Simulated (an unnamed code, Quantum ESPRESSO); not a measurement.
# Screening and band shifts of 1T-IrS2, 1 layer, part 3 of 6

Aim: how 1T-IrS2, 1 layer screens a field along its normal, and what the field does to its bands.

Quantum ESPRESSO 7.5; plane-wave DFT, PBE, GBRV ultrasoft pseudopotentials; geometry and cross-check by the unnamed code with PAW datasets.

So far. Step 3 (Ground state: no field): The run needed 12 iterations to bring the estimated error under 1e-09 Ry; the largest force on any atom, held or free, is 0.03 eV/Å. Step 4 (Electrostatic potential): The vacuum is flat to 0.1 meV/Å, so its level is well defined. Inside the slab the curve depends on the local part of the pseudopotentials; only the vacuum level has a meaning of its own.

### Step 5. Band structure: no field

A bands run reads the converged density and follows the path given under K_POINTS.

Input file f0.bands.in:

```
&control
  prefix = 'f0.bands'
  outdir = './out'
  pseudo_dir = './pseudo'
  calculation = 'bands'
  tefield = .true.
  dipfield = .true.
/
&system
  ibrav = 0
  nat = 3
  ntyp = 2
  ecutwfc = 40
  ecutrho = 200
  occupations = 'smearing'
  smearing = 'fd'
  degauss = 0.004
  edir = 3
  emaxpos = 0.97
  eopreg = 0.04
  eamp = 0.0
  nbnd = 19
/
&electrons
  conv_thr = 1e-07
  mixing_beta = 0.4
  electron_maxstep = 120
  mixing_mode = 'local-TF'
/
ATOMIC_SPECIES
  S   32.0600  s_pbe_v1.4.uspp.F.UPF
  Ir  192.2170  ir_pbe_v1.2.uspp.F.UPF
CELL_PARAMETERS angstrom
  3.56180968393974 0.00000000000000 0.00000000000000
  -1.78090484196987 3.08461766973724 0.00000000000000
  0.00000000000000 0.00000000000000 19.62775523620000
ATOMIC_POSITIONS crystal
  S   0.666666666667 0.333333333333 0.439148526026
  Ir  -0.000000000000 -0.000000000000 0.499999993362
  S   0.333333333333 0.666666666667 0.560851480611
K_POINTS crystal_b
4
  0.0000000000 0.0000000000 0.0000000000 14
  0.5000000000 0.0000000000 0.0000000000 14
  0.3333333333 0.3333333333 0.0000000000 14
  0.0000000000 0.0000000000 0.0000000000 1
```

The run is started by

```
$ cp -r out/f0.save out/f0.bands.save
$ cp out/f0.xml out/f0.bands.xml
$ OMP_NUM_THREADS=1 mpirun -n 4 pw.x -nk 4 -in f0.bands.in > f0.bands.out
```

What it wrote:

```text
[banner, memory and clock lines left out]
Program PWSCF v.7.5 starts

          URL

     Presently no symmetry can be used with electric field

     Atomic positions and unit cell read from directory:
     ./out/f0.bands.save/

     G-vector sticks info

     bravais-lattice index     =            0
     lattice parameter (alat)  =       6.7308  a.u.
     unit-cell volume          =    1455.2556 (a.u.)^3
     number of atoms/cell      =            3
     number of atomic types    =            2
     number of electrons       =        27.00
     number of Kohn-Sham states=           19
     kinetic-energy cutoff     =      40.0000  Ry
     charge density cutoff     =     200.0000  Ry
     Exchange-correlation= SLA  PW   PBE  PBE
                           (   1   4   3   4   0   0   0)

     celldm(1)=   6.730845  celldm(2)=   0.000000  celldm(3)=   0.000000
     celldm(4)=   0.000000  celldm(5)=   0.000000  celldm(6)=   0.000000

     crystal axes: (cart. coord. in units of alat)
               a(1) = (   1.000000   0.000000   0.000000 )
               a(2) = (  -0.500000   0.866025   0.000000 )
               a(3) = (   0.000000   0.000000   5.510613 )

     reciprocal axes: (cart. coord. in units 2 pi/alat)
               b(1) = (  1.000000  0.577350 -0.000000 )
               b(2) = (  0.000000  1.154701  0.000000 )
               b(3) = (  0.000000 -0.000000  0.181468 )

     PseudoPot. # 1 for S  read from file:
     ./pseudo/s_pbe_v1.4.uspp.F.UPF
     Pseudo is Ultrasoft + core correction, Zval =  6.0
     Generated by new atomic code, or converted to UPF format
     Using radial grid of  907 points,  6 beta functions with:
                l(1) =   0
                l(2) =   0
                l(3) =   1
                l(4) =   1
                l(5) =   2
                l(6) =   2
     Q(r) pseudized with  8 coefficients,  rinner =    1.300   1.300   1.300
                                                       1.300   1.300

     PseudoPot. # 2 for Ir read from file:
     ./pseudo/ir_pbe_v1.2.uspp.F.UPF
     Pseudo is Ultrasoft + core correction, Zval = 15.0
     Generated by new atomic code, or converted to UPF format
     Using radial grid of  983 points,  7 beta functions with:
                l(1) =   0
                l(2) =   0
                l(3) =   1
                l(4) =   1
                l(5) =   1
                l(6) =   2
                l(7) =   2
     Q(r) pseudized with  8 coefficients,  rinner =    1.400   1.400   1.400
                                                       1.400   1.400

     atomic species   valence    mass     pseudopotential
     S                 6.00    32.06000     S ( 1.00)
     Ir               15.00   192.21700     Ir( 1.00)

     No symmetry found

   Cartesian axes

     site n.     atom                  positions (alat units)
         1        S      tau(   1) = (   0.5000000   0.2886751   2.4199776  )
         2        Ir     tau(   2) = (   0.0000000   0.0000000   2.7553065  )
         3        S      tau(   3) = (  -0.0000000   0.5773503   3.0906355  )

     number of k points=    43  Fermi-Dirac smearing, width (Ry)=  0.0040
                       cart. coord. in units 2pi/alat
        k(    1) = (   0.0000000   0.0000000   0.0000000), wk =   0.0465116
        k(    2) = (   0.0357143   0.0206197   0.0000000), wk =   0.0465116
        k(    3) = (   0.0714286   0.0412393   0.0000000), wk =   0.0465116
        k(    4) = (   0.1071429   0.0618590   0.0000000), wk =   0.0465116
        k(    5) = (   0.1428571   0.0824786   0.0000000), wk =   0.0465116
        k(    6) = (   0.1785714   0.1030983   0.0000000), wk =   0.0465116
        k(    7) = (   0.2142857   0.1237179   0.0000000), wk =   0.0465116
        k(    8) = (   0.2500000   0.1443376   0.0000000), wk =   0.0465116
        k(    9) = (   0.2857143   0.1649572   0.0000000), wk =   0.0465116
        k(   10) = (   0.3214286   0.1855769   0.0000000), wk =   0.0465116
        k(   11) = (   0.3571429   0.2061965   0.0000000), wk =   0.0465116
        k(   12) = (   0.3928571   0.2268162   0.0000000), wk =   0.0465116
        k(   13) = (   0.4285714   0.2474358   0.0000000), wk =   0.0465116
        k(   14) = (   0.4642857   0.2680555   0.0000000), wk =   0.0465116
        k(   15) = (   0.5000000   0.2886751   0.0000000), wk =   0.0465116
        k(   16) = (   0.4880952   0.3092948   0.0000000), wk =   0.0465116
        k(   17) = (   0.4761905   0.3299144   0.0000000), wk =   0.0465116
        k(   18) = (   0.4642857   0.3505341   0.0000000), wk =   0.0465116
        k(   19) = (   0.4523810   0.3711537   0.0000000), wk =   0.0465116
        k(   20) = (   0.4404762   0.3917734   0.0000000), wk =   0.0465116
        k(   21) = (   0.4285714   0.4123930   0.0000000), wk =   0.0465116
        k(   22) = (   0.4166667   0.4330127   0.0000000), wk =   0.0465116
        k(   23) = (   0.4047619   0.4536324   0.0000000), wk =   0.0465116
        k(   24) = (   0.3928571   0.4742520   0.0000000), wk =   0.0465116
        k(   25) = (   0.3809524   0.4948717   0.0000000), wk =   0.0465116
        k(   26) = (   0.3690476   0.5154913   0.0000000), wk =   0.0465116
        k(   27) = (   0.3571429   0.5361110   0.0000000), wk =   0.0465116
        k(   28) = (   0.3452381   0.5567306   0.0000000), wk =   0.0465116
        k(   29) = (   0.3333333   0.5773503   0.0000000), wk =   0.0465116
        k(   30) = (   0.3095238   0.5361110   0.0000000), wk =   0.0465116
        k(   31) = (   0.2857143   0.4948717   0.0000000), wk =   0.0465116
        k(   32) = (   0.2619048   0.4536324   0.0000000), wk =   0.0465116
        k(   33) = (   0.2380952   0.4123930   0.0000000), wk =   0.0465116
        k(   34) = (   0.2142857   0.3711537   0.0000000), wk =   0.0465116
        k(   35) = (   0.1904762   0.3299144   0.0000000), wk =   0.0465116
        k(   36) = (   0.1666667   0.2886751   0.0000000), wk =   0.0465116
        k(   37) = (   0.1428571   0.2474358   0.0000000), wk =   0.0465116
        k(   38) = (   0.1190476   0.2061965   0.0000000), wk =   0.0465116
        k(   39) = (   0.0952381   0.1649572   0.0000000), wk =   0.0465116
        k(   40) = (   0.0714286   0.1237179   0.0000000), wk =   0.0465116
        k(   41) = (   0.0476190   0.0824786   0.0000000), wk =   0.0465116
        k(   42) = (   0.0238095   0.0412393   0.0000000), wk =   0.0465116
        k(   43) = (   0.0000000   0.0000000   0.0000000), wk =   0.0465116

     Dense  grid:    69443 G-vectors     FFT dimensions: (  32,  32, 180)

     Smooth grid:    49739 G-vectors     FFT dimensions: (  27,  27, 150)

     The potential is recalculated from file :
     ./out/f0.bands.save/charge-density

[...]
k = 0.3571 0.2062 0.0000 (  6240 PWs)   bands (ev):

   -50.6924 -50.6723 -50.6618 -14.9437 -14.1703  -7.7036  -6.6904  -6.4859
    -5.6055  -4.5721  -3.6017  -2.8621  -2.4871  -2.0835   0.9947   1.5233
     3.8444   5.4229   5.5475

          k = 0.3929 0.2268 0.0000 (  6242 PWs)   bands (ev):

   -50.6950 -50.6729 -50.6615 -14.7878 -14.1910  -7.9425  -6.6581  -6.3508
    -5.5087  -4.4604  -3.6521  -3.0125  -2.6941  -2.3260   1.2396   1.5874
     3.8267   5.2386   5.8486

          k = 0.4286 0.2474 0.0000 (  6224 PWs)   bands (ev):

   -50.6969 -50.6734 -50.6612 -14.6696 -14.1995  -8.1425  -6.6398  -6.1768
    -5.4942  -4.3285  -3.6394  -3.1133  -2.8948  -2.5798   1.4464   1.6415
     3.8679   4.9774   6.1466

          k = 0.4643 0.2681 0.0000 (  6232 PWs)   bands (ev):

   -50.6982 -50.6737 -50.6610 -14.5986 -14.1985  -8.2736  -6.6311  -5.9909
    -5.5717  -4.2108  -3.5478  -3.1888  -3.0538  -2.7990   1.5848   1.6773
     3.9367   4.7790   6.3050

          k = 0.5000 0.2887 0.0000 (  6210 PWs)   bands (ev):

   -50.6986 -50.6738 -50.6609 -14.5756 -14.1963  -8.3192  -6.6286  -5.8724
    -5.6569  -4.1603  -3.4647  -3.2433  -3.1179  -2.8927   1.6335   1.6898
     3.9741   4.7001   6.3458

          k = 0.4881 0.3093 0.0000 (  6222 PWs)   bands (ev):

   -50.6985 -50.6739 -50.6609 -14.5726 -14.1970  -8.3127  -6.6381  -5.8594
    -5.6584  -4.2091  -3.4860  -3.2403  -3.0930  -2.8576   1.6282   1.6644
     3.9895   4.7331   6.3601

          k = 0.4762 0.3299 0.0000 (  6222 PWs)   bands (ev):

   -50.6983 -50.6743 -50.6609 -14.5636 -14.1990  -8.2935  -6.6644  -5.8226
    -5.6636  -4.3358  -3.5375  -3.2396  -3.0306  -2.7623   1.5930   1.6121
     4.0357   4.8271   6.4033

          k = 0.4643 0.3505 0.0000 (  6234 PWs)   bands (ev):

   -50.6981 -50.6748 -50.6609 -14.5489 -14.2024  -8.2617  -6.7025  -5.7673
    -5.6759  -4.5040  -3.6020  -3.2497  -2.9487  -2.6314   1.4868   1.5853
     4.1114   4.9698   6.4757

          k = 0.4524 0.3712 0.0000 (  6236 PWs)   bands (ev):

   -50.6977 -50.6756 -50.6609 -14.5289 -14.2070  -8.2174  -6.7469  -5.7021
    -5.6992  -4.6827  -3.6711  -3.2703  -2.8569  -2.4884   1.3600   1.5478
     4.2149   5.1456   6.5779

          k = 0.4405 0.3918 0.0000 (  6228 PWs)   bands (ev):

   -50.6971 -50.6765 -50.6608 -14.5043 -14.2127  -8.1611  -6.7934  -5.7532
    -5.6229  -4.8466  -3.7414  -3.2996  -2.7599  -2.3484   1.2258   1.5001
     4.3429   5.3401   6.7091

          k = 0.4286 0.4124 0.0000 (  6236 PWs)   bands (ev):

   -50.6965 -50.6777 -50.6608 -14.4760 -14.2192  -8.0931  -6.8388  -5.8422
    -5.5421  -4.9739  -3.8120  -3.3360  -2.6607  -2.2205   1.0951   1.4427
     4.4909   5.5421   6.8662

          k = 0.4167 0.4330 0.0000 (  6232 PWs)   bands (ev):

   -50.6958 -50.6789 -50.6607 -14.4449 -14.2263  -8.0143  -6.8811  -5.9744
    -5.4593  -5.0539  -3.8826  -3.3778  -2.5615  -2.1098   0.9771   1.3766
     4.6528   5.7446   6.8506

          k = 0.4048 0.4536 0.0000 (  6224 PWs)   bands (ev):

   -50.6950 -50.6803 -50.6607 -14.4122 -14.2339  -7.9253  -6.9188  -6.1406
    -5.3768  -5.0916  -3.9531  -3.4234  -2.4642  -2.0197   0.8783   1.3035
     4.8199   5.9445   6.7950

          k = 0.3929 0.4743 0.0000 (  6226 PWs)   bands (ev):

   -50.6942 -50.6817 -50.6606 -14.3794 -14.2416  -7.8275  -6.9512  -6.3245
    -5.2964  -5.1005  -4.0235  -3.4709  -2.3704  -1.9523   0.8038   1.2253
     4.9815   6.1414   6.7592

          k = 0.3810 0.4949 0.0000 (  6227 PWs)   bands (ev):

   -50.6932 -50.6832 -50.6605 -14.3480 -14.2491  -7.7225  -6.9778  -6.5117
    -5.2203  -5.0926  -4.0925  -3.5180  -2.2814  -1.9089   0.7568   1.1441
     5.1252   6.3363   6.7517

          k = 0.3690 0.5155 0.0000 (  6217 PWs)   bands (ev):

   -50.6922 -50.6847 -50.6605 -14.3197 -14.2562  -7.6132  -6.9984  -6.6909
    -5.1513  -5.0765  -4.1576  -3.5615  -2.1979  -1.8904   0.7384   1.0627
     5.2390   6.5303   6.7784

          k = 0.3571 0.5361 0.0000 (  6235 PWs)   bands (ev):

   -50.6911 -50.6861 -50.6605 -14.2964 -14.2625  -7.5051  -7.0131  -6.8513
    -5.0938  -5.0590  -4.2142  -3.5978  -2.1203  -1.8969   0.7479   0.9833
     5.3160   6.7230   6.8393

          k = 0.3452 0.5567 0.0000 (  6233 PWs)   bands (ev):

   -50.6900 -50.6875 -50.6604 -14.2798 -14.2678  -7.4123  -7.0223  -6.9758
    -5.0542  -5.0452  -4.2547  -3.6228  -2.0483  -1.9278   0.7830   0.9083
     5.3569   6.9100   6.9256

          k = 0.3333 0.5774 0.0000 (  6231 PWs)   bands (ev):

   -50.6888 -50.6888 -50.6604 -14.2719 -14.2716  -7.3712  -7.0265  -7.0263
    -5.0398  -5.0397  -4.2699  -3.6321  -1.9815  -1.9814   0.8393   0.8394
     5.3685   7.0218   7.0219

          k = 0.3095 0.5361 0.0000 (  6211 PWs)   bands (ev):

   -50.6908 -50.6863 -50.6605 -14.2878 -14.2745  -7.4653  -7.0224  -6.8845
    -5.0957  -5.0659  -4.2054  -3.5889  -2.1467  -1.8614   0.7239   0.9939
     5.3388   6.5423   7.1586

          k = 0.2857 0.4949 0.0000 (  6215 PWs)   bands (ev):

   -50.6922 -50.6838 -50.6606 -14.3539 -14.2692  -7.5472  -7.0097  -6.6760
    -5.2221  -5.1442  -4.0363  -3.4552  -2.3614  -1.7583   0.6390   1.1589
     5.2809   6.0749   7.0079

          k = 0.2619 0.4536 0.0000 (  6211 PWs)   bands (ev):

   -50.6926 -50.6812 -50.6608 -14.4724 -14.2545  -7.5361  -7.0001  -6.5074
    -5.3521  -5.2576  -3.8036  -3.2492  -2.5777  -1.6748   0.5821   1.2757
     5.2220   5.6928   6.6121

          k = 0.2381 0.4124 0.0000 (  6199 PWs)   bands (ev):

   -50.6919 -50.6788 -50.6611 -14.6380 -14.2302  -7.4324  -7.0074  -6.4112
    -5.4396  -5.3825  -3.5305  -3.0662  -2.6827  -1.6170   0.5515   1.2946
     5.1730   5.4098   6.1617

          k = 0.2143 0.3712 0.0000 (  6195 PWs)   bands (ev):

   -50.6903 -50.6764 -50.6616 -14.8388 -14.1968  -7.2596  -7.0408  -6.3924
    -5.5022  -5.4587  -3.2325  -3.1006  -2.4801  -1.5918   0.5510   1.1973
     5.1263   5.2017   5.7460

          k = 0.1905 0.3299 0.0000 (  6199 PWs)   bands (ev):

   -50.6878 -50.6743 -50.6621 -15.0606 -14.1555  -7.0980  -7.0677  -6.4241
    -5.5967  -5.4026  -3.1856  -2.9280  -2.1592  -1.6047   0.5915   1.0134
     5.0082   5.0089   5.4657

          k = 0.1667 0.2887 0.0000 (  6209 PWs)   bands (ev):

   -50.6846 -50.6723 -50.6626 -15.2886 -14.1087  -7.1661  -6.9444  -6.4665
    -5.6090  -5.2803  -3.2325  -2.6458  -1.8557  -1.6582   0.6892   0.8089
     4.7369   4.7846   5.3883

          k = 0.1429 0.2474 0.0000 (  6221 PWs)   bands (ev):

   -50.6810 -50.6705 -50.6632 -15.5099 -14.0589  -7.2304  -6.9464  -6.5309
    -5.4562  -5.1069  -3.2390  -2.4301  -1.7490  -1.6256   0.6659   0.8563
     4.4215   4.5349   5.1703

          k = 0.1190 0.2062 0.0000 (  6217 PWs)   bands (ev):

   -50.6772 -50.6690 -50.6638 -15.7136 -14.0094  -7.2808  -7.0212  -6.6454
    -5.1539  -4.8979  -3.2102  -2.3338  -1.8641  -1.4974   0.6592   1.0846
     4.1242   4.2854   4.8710

          k = 0.0952 0.1650 0.0000 (  6215 PWs)   bands (ev):

   -50.6735 -50.6678 -50.6643 -15.8911 -13.9635  -7.3127  -7.1137  -6.7801
    -4.7927  -4.6685  -3.1424  -2.3776  -1.9868  -1.4727   0.8196   1.3405
     3.8574   4.0571   4.6023

          k = 0.0714 0.1237 0.0000 (  6207 PWs)   bands (ev):

   -50.6703 -50.6668 -50.6648 -16.0356 -13.9241  -7.3274  -7.1995  -6.9036
    -4.4525  -4.4360  -3.0191  -2.5113  -2.1163  -1.5396   1.1141   1.5798
     3.6263   3.8628   4.3783

          k = 0.0476 0.0825 0.0000 (  6213 PWs)   bands (ev):

   -50.6678 -50.6662 -50.6651 -16.1421 -13.8941  -7.3299  -7.2673  -6.9989
    -4.2233  -4.1955  -2.8216  -2.6607  -2.2475  -1.6843   1.4695   1.7667
     3.4408   3.7093   4.2099

          k = 0.0238 0.0412 0.0000 (  6231 PWs)   bands (ev):

   -50.6662 -50.6657 -50.6654 -16.2074 -13.8753  -7.3273  -7.3107  -7.0582
    -4.0647  -4.0493  -2.7737  -2.5674  -2.3521  -1.8862   1.7847   1.8817
     3.3181   3.6012   4.1059

          k = 0.0000 0.0000 0.0000 (  6231 PWs)   bands (ev):

   -50.6656 -50.6656 -50.6655 -16.2294 -13.8688  -7.3257  -7.3257  -7.0781
    -4.0039  -4.0039  -2.8162  -2.3931  -2.3931  -2.0373   1.9198   1.9198
     3.2750   3.5570   4.0709

     XML data file, pseudopotentials, collected wavefunctions

[key lines of the parts left out:]
Dipole field          0.0000 Ry au,
```

Band numbers count within the set of bands kept for display. The electronic bands at the labelled points (eV, zero at the Fermi level; # counts the bands kept):

```csv
point,#6,#7,#8,#9,#10,#11,#12,#13
Γ,-1.05,-0.63,-0.63,-0.27,3.69,3.69,5.04,5.32
halfway,-1.63,-0.54,-0.27,0.19,2.19,3.17,5.96,6.29
M,-1.70,-1.48,-1.35,-1.13,3.40,3.46,5.74,6.47
halfway,-2.12,-1.61,-0.80,-0.34,2.74,3.14,6.42,7.51
K,-2.50,-1.87,-0.22,-0.22,2.61,2.61,7.13,8.79
halfway,-1.47,-0.88,-0.09,0.11,2.46,2.58,6.50,6.55
Γ,-1.05,-0.63,-0.63,-0.27,3.69,3.69,5.04,5.32
```

### Step 6. Self-consistent run: field 0.1 V/Å

eamp is the field in Hartree atomic units (1 a.u. = 51.42 V/Å). With dipfield on, it is the field in the vacuum beside an isolated sheet. The run starts from the density of the one before.

Input file f1.in:

```
&control
  prefix = 'f1'
  outdir = './out'
  pseudo_dir = './pseudo'
  calculation = 'scf'
  tprnfor = .true.
  tefield = .true.
  dipfield = .true.
/
&system
  ibrav = 0
  nat = 3
  ntyp = 2
  ecutwfc = 40
  ecutrho = 200
  occupations = 'smearing'
  smearing = 'fd'
  degauss = 0.004
  edir = 3
  emaxpos = 0.97
  eopreg = 0.04
  eamp = 0.00194469
/
&electrons
  conv_thr = 1e-09
  mixing_beta = 0.4
  electron_maxstep = 120
  mixing_mode = 'plain'
  startingpot = 'file'
/
ATOMIC_SPECIES
  S   32.0600  s_pbe_v1.4.uspp.F.UPF
  Ir  192.2170  ir_pbe_v1.2.uspp.F.UPF
CELL_PARAMETERS angstrom
  3.56180968393974 0.00000000000000 0.00000000000000
  -1.78090484196987 3.08461766973724 0.00000000000000
  0.00000000000000 0.00000000000000 19.62775523620000
ATOMIC_POSITIONS crystal
  S   0.666666666667 0.333333333333 0.439148526026
  Ir  -0.000000000000 -0.000000000000 0.499999993362
  S   0.333333333333 0.666666666667 0.560851480611
K_POINTS automatic
  12 12 1 0 0 0
```

The run is started by

```
$ cp -r out/f0.save out/f1.save
$ OMP_NUM_THREADS=1 mpirun -n 4 pw.x -nk 4 -in f1.in > f1.out
```

What it wrote:

```text
[banner, memory and clock lines left out]
Program PWSCF v.7.5 starts
[...]
number of electrons       =        27.00
     number of Kohn-Sham states=           18
     kinetic-energy cutoff     =      40.0000  Ry
     charge density cutoff     =     200.0000  Ry
[...]
number of k points=    74  Fermi-Dirac smearing, width (Ry)=  0.0040
[...]
Dense  grid:    69443 G-vectors     FFT dimensions: (  32,  32, 180)
[...]
The initial density is read from file :
[...]
negative rho (up, down):  3.118E-01 0.000E+00
[...]
Starting wfcs are   20 randomized atomic wfcs
[...]
negative rho (up, down):  3.119E-01 0.000E+00
[...]
estimated scf accuracy    <       0.00866862 Ry
[...]
negative rho (up, down):  3.119E-01 0.000E+00
[...]
estimated scf accuracy    <       0.09480952 Ry
[...]
negative rho (up, down):  3.119E-01 0.000E+00
[...]
estimated scf accuracy    <       0.00009155 Ry
[...]
negative rho (up, down):  3.118E-01 0.000E+00
[...]
estimated scf accuracy    <       0.00000321 Ry
[...]
negative rho (up, down):  3.118E-01 0.000E+00
[...]
estimated scf accuracy    <       0.00000016 Ry
[...]
negative rho (up, down):  3.118E-01 0.000E+00
[...]
estimated scf accuracy    <       0.00000002 Ry
[...]
negative rho (up, down):  3.118E-01 0.000E+00
[...]
estimated scf accuracy    <          4.6E-09 Ry
[...]
negative rho (up, down):  3.118E-01 0.000E+00
[...]
estimated scf accuracy    <          2.1E-09 Ry
[...]
negative rho (up, down):  3.118E-01 0.000E+00
[...]
Computed dipole along edir(3) :
        Dipole                0.0513 Ry au,          0.1303 Debye
        Dipole field          0.0004 Ry au,
        E field amplitude [Ha a.u.]:  1.9447E-03
        Potential amp.        0.1070 Ry
        Total length         35.6074 bohr
[...]
the Fermi energy is    -1.7513 ev
!    total energy              =    -230.02659571 Ry
     estimated scf accuracy    <          2.3E-10 Ry
     smearing contrib. (-TS)   =      -0.00233054 Ry
     internal energy E=F+TS    =    -230.02426517 Ry
[...]
one-electron contribution =   -1041.80569644 Ry
     hartree contribution      =     523.47054259 Ry
     xc contribution           =     -67.22865543 Ry
     ewald contribution        =     355.53972086 Ry
     electric field correction =      -0.00017674 Ry
     convergence has been achieved in   9 iterations
     negative rho (up, down):  3.118E-01 0.000E+00
[...]
Total force =     0.002302     Total SCF correction =     0.000082
[...]
```

This step gave:

```
free energy             : -3129.6713 eV
energy at zero smearing : -3129.6554 eV
Fermi energy            : -1.751 eV
dipole along the normal : 0.02713 e·Å
```

The dipole goes from 0.0000 to 0.0271 e Å, 0.2711 e Å per V/Å.

### Step 7. Electrostatic potential

Input file f1.pot.in:

```
&inputpp
  prefix = 'f1'
  outdir = './out'
  filplot = 'f1.pot.dat'
  plot_num = 11
/
```

The run is started by

```
$ OMP_NUM_THREADS=1 mpirun -n 4 pp.x -in f1.pot.in > f1.pot.out
```

Read from the output:

* slope of the potential above: 0.1000 eV/Å
* upper vacuum line continued to the top atoms, over the Fermi level: 5.739 eV
* slope of the potential below: 0.09998 eV/Å
* lower vacuum line continued to the bottom atoms, over the Fermi level: 5.947 eV

The slope in the vacuum is 0.100 eV/Å for an applied 0.10 V/Å, as it should be.

(Continued in part 4 of 6.)

[Logs are printed without paths, hosts, clocks, repeated set-up lines and the standing remarks that a program may print on its own settings, such as how far it seeks lower states.]

[Hosts, paths, dates, database ids (printed as entryN), source tags and the programs' standing remarks are cut or masked in the printed files.]

[Maps of the electrostatic potential energy from the unnamed code leave out the sawtooth potential of an applied field or a dipole correction, so their vacuum need not be flat; planar profiles and work functions include it.]
